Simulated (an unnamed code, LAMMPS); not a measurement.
# How settings change the result for liquid Na(Cl,I) at 1300 K (64 atoms), part 4 of 4

One fixed geometry of liquid Na(Cl,I) at 1300 K (64 atoms) is solved on a ladder of settings. A setting counts as converged where the r.m.s. difference of forces stays under 1 % of the r.m.s. force.

unnamed code; Kohn-Sham DFT, PBE, PAW (set soft_2), plane waves.

The cell: 32 Na, 17 Cl and 15 I. The network of bonds at the start is that of the classical potential that made the cell. The ion parameters were fitted for water, not for melts. Sampling is at Γ alone, for a cell whose shortest periodic width is 14 Å. The levels lack spin–orbit coupling.

So far. Step 11 (Charge -1 (smearing 0.025 eV, spin polarised)): Forces differ from the reference by 31 meV/Å r.m.s., 11 % of their size. The charged cell sits on a uniform background, and 2 levels, counted over both spins, are partly filled, with a moment of 0.00 μB; smearing, self-interaction or a start without moments can each leave the charge so.

## Step 13: All settings compared

Differences are against the plane-wave reference (Kohn-Sham DFT, PBE, PAW (set soft_2), plane waves), whose r.m.s. force component is 0.280 eV/Å. Energies are set beside the reference only for runs with its functional, potentials and electron count. The program adds a Pulay correction for the finite basis to its stress, so pressure follows the cutoff otherwise than in a code without one. Times are for 8 threads of Arm Neoverse N1, shared host. The reference's time includes ELF and grids, which some other runs skip.

| run | Δ force, r.m.s. (meV/Å) | share of r.m.s. force (%) | Δ energy (meV/atom) | Δ pressure (GPa) | Δ gap (eV) | cycles | time | host memory (GiB) |
| --- | --- | --- | --- | --- | --- | --- | --- | --- |
| reference | - | - | - | - | - | 8 | 44 s | 3.1 |
| functional revPBE | 32.0 | 11.4 | - | 0.669 | 0.223 | 8 | 41 s | 3.1 |
| cutoff 350 eV | 0.115 | 0.0409 | 2.10 | -9.0e-4 | 2.0e-4 | 8 | 34 s | 2.5 |
| support functions low | 0.15 | 0.0536 | -0.676 | 9.0e-4 | -2.0e-4 | 12 | 3 min | 4.8 |
| cutoff 600 eV | 0.089 | 0.0316 | -0.623 | 5.0e-4 | 1.0e-4 | 8 | 67 s | 5.1 |
| dispersion D3(BJ) | 7.33 | 2.62 | - | -0.642 | 0 | 8 | 39 s | 3.1 |
| functional r2SCAN (500 eV) | 16.8 | 6.01 | - | -0.340 | 0.563 | 8 | 95 s | 7.3 |
| functional PBE0 | 17.5 | 6.24 | - | -0.193 | 1.64 | 16 | 11 min | 6.6 |
| charge -1 (smearing 0.025 eV, spin polarised) | 31.1 | 11.1 | - | - | - | 13 | 61 s | 4.9 |
| scf.convergence.dr2_threshold = 0.0001 | 0.07 | 0.025 | 0 | 0 | -1.0e-4 | 6 | 35 s | 3.1 |

## Step 14: The reference in detail

The comparisons rest on this run, so its electronic structure is set out here.

Length of the force by element:

| element | coordination | atoms | mean length of the force (eV/Å) | spread | least | most |
| --- | --- | --- | --- | --- | --- | --- |
| Cl | all | 17 | 0.420 | 0.222 | 0.163 | 1.06 |
| I | all | 15 | 0.511 | 0.163 | 0.137 | 0.855 |
| Na | all | 32 | 0.416 | 0.208 | 0.121 | 1.13 |

Löwdin charges by element (they lack the spilled electrons, 0.022 e an atom on average):

| element | coordination | atoms | mean charge (e) | spread | least | most |
| --- | --- | --- | --- | --- | --- | --- |
| Cl | all | 17 | -0.706 | 0.0105 | -0.729 | -0.686 |
| I | all | 15 | -0.628 | 0.0217 | -0.661 | -0.593 |
| Na | all | 32 | 0.713 | 0.0239 | 0.663 | 0.746 |

States in the cell by windows of 1 eV, zero at the Fermi level; the larger projections on atomic orbitals stand beside the total:

| from (eV) | to (eV) | total | Cl p | I p | Na s |
| --- | --- | --- | --- | --- | --- |
| -10 | -4 | 0.0 | 0.0 | 0.0 | 0.0 |
| -4 | -3 | 8.6 | 7.9 | 0.1 | 0.5 |
| -3 | -2 | 48.5 | 38.1 | 6.9 | 3.0 |
| -2 | -1 | 91.1 | 47.2 | 40.4 | 2.6 |
| -1 | 0 | 42.4 | 4.9 | 36.5 | 0.6 |
| 0 | 1 | 1.5 | 0.0 | 1.4 | 0.0 |
| 1 | 2 | 0.0 | 0.0 | 0.0 | 0.0 |
| 2 | 3 | 2.0 | 0.0 | 0.0 | 1.7 |
| 3 | 4 | 14.4 | 0.7 | 0.8 | 10.5 |
| 4 | 5 | 32.9 | 1.1 | 1.4 | 19.9 |

With fixed occupations the program's Fermi level is the highest filled level; weight inside the gap is the broadening of levels at its edges.

Between -26 and -10 eV lie 256 more states.

The stored curve holds about 448 of the 662 electrons; the rest, give or take the few that broadening carries across the Fermi level, lie in deeper levels below its range.

The levels nearest the highest filled one (over half full), pooled over k-points and spins:

| level less the highest filled one (eV) | occupation |
| --- | --- |
| -0.429 | 2 |
| -0.312 | 2 |
| -0.298 | 2 |
| -0.184 | 2 |
| -0.0372 | 2 |
| 0 | 2 |
| 2.35 | 0 |
| 3.25 | 0 |
| 3.45 | 0 |
| 3.51 | 0 |
| 3.66 | 0 |
| 3.71 | 0 |

ELF in the ac plane at fractional y = 0.707, with atoms of Na and Cl and I within 0.2 Å of it. It is the smooth field of the valence electrons, not physical close to the nuclei.

Ten even steps from '0' (0.00) to '9' (0.86), each cell a mean:
```
300000036888861364550000000000000256765
000000269999996124410000000000122001110
233200269974899510000122210002666510001
777620048999998620001222100002655610256
888740003789876310000000012320133101578
998620000134432000000001478886200002688
887510000000000000000025899998620001468
443200000000000000000036899999610000024
000000000000000000000013678987200210000
244443100000000000000000124543000000001
899997520000000012445431000000000000015
998899741000000247888887520000000000048
996799741000001578876778863100000000158
799997410000001588743357985200000000013
225642001110000488753367985200000000243
620001357775200168877788863000000002654
620147888888730025788887530000112101566
001589764468872001244432100000123310012
003688742257874100000000000000000110000
001578865678874100000000000002320000000
100136888888752000001233320004652001232
400001356653210000002455542001220046776
510110000000000012100345543100001478998
510000001123310366640022221100002578998
```
Columns run along a (13.8 Å), rows up along c (13.8 Å). Atoms in or near the plane, at fractional coordinates: Na at (0.81, 0.86), Na at (0.97, 0.34), Na at (0.45, 0.98), Cl at (0.29, 0.89), Cl at (0.07, 0.49), I at (0.53, 0.41), I at (0.22, 0.23).

Valence density in the ac plane at fractional y = 0.707, with atoms of Na and Cl and I within 0.2 Å of it. It is the smooth field of the valence electrons, not physical close to the nuclei.

Values in units of 1e0 e/Å³, 13 rows by 16 columns, each cell a mean:
```
0.0 0.0 0.0 0.2 0.8 0.5 1.8 5.8 0.1 0.0 0.0 0.0 0.0 0.1 0.1 0.1
0.1 0.0 0.0 0.5 1.3 1.1 0.1 0.0 0.0 0.0 0.0 0.0 3.9 5.3 0.1 0.0
0.2 0.1 0.0 0.1 0.4 0.2 0.0 0.0 0.0 0.0 0.1 0.1 0.6 0.8 0.0 0.1
0.1 0.1 0.1 0.0 0.0 0.0 0.0 0.0 0.0 0.1 0.5 0.8 0.2 0.0 0.0 0.1
0.0 0.0 0.0 0.0 0.0 0.0 0.0 0.0 0.0 0.0 0.3 0.4 0.1 0.1 0.1 0.0
0.3 0.4 0.1 0.0 0.0 0.0 0.0 0.0 0.0 0.0 0.0 0.0 0.0 0.0 0.0 0.0
1.2 1.4 0.4 0.0 0.0 0.0 0.0 0.2 0.7 0.3 0.0 0.0 0.0 0.0 0.0 0.1
0.5 0.6 0.1 0.0 0.0 0.0 0.1 1.0 9.7 1.9 0.1 0.0 0.0 0.0 0.0 0.2
1.3 0.0 0.1 0.2 0.1 0.0 0.0 0.3 0.9 0.4 0.0 0.0 0.0 0.0 0.3 8.5
0.1 0.1 0.7 6.2 1.5 0.1 0.0 0.0 0.0 0.0 0.0 0.0 0.0 0.0 0.0 0.4
0.0 0.1 0.6 4.3 1.1 0.1 0.0 0.0 0.0 0.0 0.0 0.0 0.4 0.1 0.0 0.0
0.0 0.0 0.1 0.1 0.1 0.0 0.0 0.0 0.0 0.0 0.0 0.0 0.5 0.1 0.1 0.1
0.1 0.1 0.0 0.0 0.0 0.0 0.9 3.0 0.1 0.0 0.0 0.0 0.0 0.0 0.2 0.3
```
Columns run along a (13.8 Å), rows up along c (13.8 Å). Atoms in or near the plane, at fractional coordinates: Na at (0.81, 0.86), Na at (0.97, 0.34), Na at (0.45, 0.98), Cl at (0.29, 0.89), Cl at (0.07, 0.49), I at (0.53, 0.41), I at (0.22, 0.23).

Mean Löwdin charges: Cl -0.71, I -0.63, Na +0.71 e. The largest share in the top eV of filled states is I p (87 % of the projected weight), and in the lowest eV of empty states Na s (84 % of the projected weight).

## Step 15: Distances and neighbours

These statistics describe the geometry on which the runs were made.

Density 2.04 g/cm³, 41.19 Å³ an atom.

Pair distribution functions g(r), in bins of 0.2 Å:

| r (Å) | total | Na-Na | Na-Cl | Na-I | Cl-Cl | Cl-I | I-I |
| --- | --- | --- | --- | --- | --- | --- | --- |
| 2.30 | 0.09 | 0.00 | 0.34 | 0.00 | 0.00 | 0.00 | 0.00 |
| 2.50 | 0.47 | 0.00 | 1.78 | 0.00 | 0.00 | 0.00 | 0.00 |
| 2.70 | 1.20 | 0.00 | 4.51 | 0.00 | 0.00 | 0.00 | 0.00 |
| 2.90 | 1.77 | 0.00 | 4.13 | 2.88 | 0.00 | 0.00 | 0.00 |
| 3.10 | 1.78 | 0.00 | 3.27 | 3.90 | 0.00 | 0.00 | 0.00 |
| 3.30 | 0.90 | 0.19 | 1.06 | 2.42 | 0.00 | 0.00 | 0.00 |
| 3.50 | 0.99 | 0.33 | 0.92 | 1.94 | 2.32 | 0.34 | 0.00 |
| 3.70 | 0.89 | 1.33 | 0.70 | 0.64 | 2.59 | 0.30 | 0.00 |
| 3.90 | 0.91 | 1.64 | 0.76 | 0.57 | 0.46 | 0.81 | 0.60 |
| 4.10 | 0.88 | 1.21 | 0.11 | 0.91 | 0.87 | 1.68 | 1.11 |
| 4.30 | 1.12 | 1.44 | 0.41 | 0.59 | 3.10 | 1.53 | 1.98 |
| 4.50 | 1.17 | 1.94 | 0.56 | 0.43 | 1.46 | 1.83 | 1.84 |
| 4.70 | 0.93 | 1.38 | 0.52 | 0.41 | 1.31 | 1.10 | 2.12 |
| 4.90 | 0.93 | 1.10 | 0.48 | 0.63 | 1.20 | 1.37 | 2.28 |
| 5.10 | 1.06 | 1.32 | 1.04 | 0.58 | 1.12 | 1.44 | 1.08 |
| 5.30 | 0.95 | 1.46 | 0.55 | 0.78 | 1.05 | 0.88 | 1.35 |
| 5.50 | 0.80 | 0.88 | 0.64 | 0.72 | 0.72 | 1.09 | 0.93 |
| 5.70 | 1.19 | 0.95 | 1.23 | 1.08 | 1.35 | 1.28 | 2.02 |
| 5.90 | 0.78 | 1.01 | 0.60 | 0.82 | 1.05 | 0.60 | 0.54 |
| 6.10 | 1.26 | 0.66 | 1.39 | 1.71 | 1.77 | 0.88 | 1.75 |
| 6.30 | 0.79 | 0.57 | 1.02 | 0.88 | 0.73 | 0.72 | 0.47 |
| 6.50 | 0.94 | 0.97 | 1.42 | 0.78 | 0.35 | 0.59 | 0.66 |
| 6.70 | 1.10 | 0.87 | 1.21 | 1.40 | 0.48 | 1.20 | 1.04 |

Local excerpt of 14 atoms (numbers count through the whole input) about Na6, which bears the longest force; x, y, z are measured from there.

| atom | x | y | z | distance (Å) | Löwdin charge (e) | Fx | Fy | Fz (eV/Å) |
| --- | --- | --- | --- | --- | --- | --- | --- | --- |
| Na6 | 0.00 | 0.00 | 0.00 | 0.00 | 0.74 | 0.39 | -0.84 | -0.65 |
| Cl48 | -0.63 | 1.59 | 1.84 | 2.51 | -0.69 | 0.02 | 0.76 | -0.20 |
| Cl39 | -2.35 | -1.67 | 0.98 | 3.04 | -0.71 | 0.23 | 0.06 | -0.02 |
| Cl49 | 0.34 | -3.09 | -1.14 | 3.31 | -0.70 | 0.08 | -0.28 | 0.05 |
| Na15 | -0.69 | -0.79 | 3.17 | 3.34 | 0.72 | -0.10 | -0.08 | 0.10 |
| Cl43 | 2.85 | -0.75 | -2.00 | 3.56 | -0.70 | 0.24 | 0.31 | 0.35 |
| Cl37 | 0.39 | 2.35 | -2.71 | 3.61 | -0.71 | -0.16 | -0.17 | 0.33 |
| Na27 | -3.22 | 1.65 | 0.52 | 3.65 | 0.74 | -0.34 | -0.36 | 0.37 |
| Na19 | 0.07 | 3.66 | -0.33 | 3.67 | 0.74 | 0.38 | 0.16 | -0.23 |
| I60 | 2.27 | -2.29 | 2.05 | 3.82 | -0.61 | -0.22 | 0.14 | 0.25 |
| Cl38 | 3.28 | 2.24 | 0.23 | 3.97 | -0.71 | 0.15 | 0.26 | 0.32 |
| Na18 | -0.10 | -4.15 | 1.33 | 4.36 | 0.73 | 0.12 | 0.23 | -0.30 |
| Na8 | 4.22 | 0.09 | 1.48 | 4.47 | 0.74 | 0.13 | -0.17 | 0.01 |
| Na22 | 1.54 | -1.03 | -4.10 | 4.50 | 0.75 | -0.15 | -0.30 | -0.33 |

## Step 16: What came out

```json
{
 "free energy per atom": "-2792.1243 eV/atom",
 "pressure": "-0.6208 GPa",
 "r.m.s. force component": "0.2802 eV/Å",
 "gap (highest filled to lowest empty level)": "2.348 eV",
 "wall time of the 10 DFT runs": "21 min"
}
```

Tightening the reference moves its forces by 0.032 % with a cutoff of 600 eV, within the tolerance. No finished run tests a denser k-mesh on its own, so convergence there is open. Of the other numerical variants, scf.convergence.dr2_threshold = 0.0001 (0.025 %), cutoff 350 eV (0.041 %) and support functions low (0.054 %) stay within 1 % of the reference. Among the changes of functional, dispersion, potentials or spin set against this reference, functional revPBE moves the forces most, by 32 meV/Å r.m.s. (11 %). At 64 atoms the run with support functions low takes roughly 4.1 times the time of plane waves (whose run also made extra analyses, so the like-for-like ratio is larger), in 12 SCF cycles against 8. Differences between support functions and plane waves include what basis error the plane-wave run still has. The gap changes by +1.64 eV with PBE0.

Between filled and empty levels lie 2.35 eV (at Γ alone); a semilocal functional tends to put such gaps too low. In a disordered cell it changes from sample to sample and from frame to frame.

Caveats: The force components of 0.28 eV/Å r.m.s. reflect the temperature of the frame as well as the gap between the generating potential and DFT. The pressure of a single frame lacks the kinetic term. Charged cells carry a uniform neutralising background, with no correction for images.

[Logs are printed without paths, hosts, clocks, repeated set-up lines and the standing remarks that a program may print on its own settings, such as how far it seeks lower states.]

[Hosts, paths, dates, database ids (printed as entryN), source tags and the programs' standing remarks are cut or masked in the printed files.]
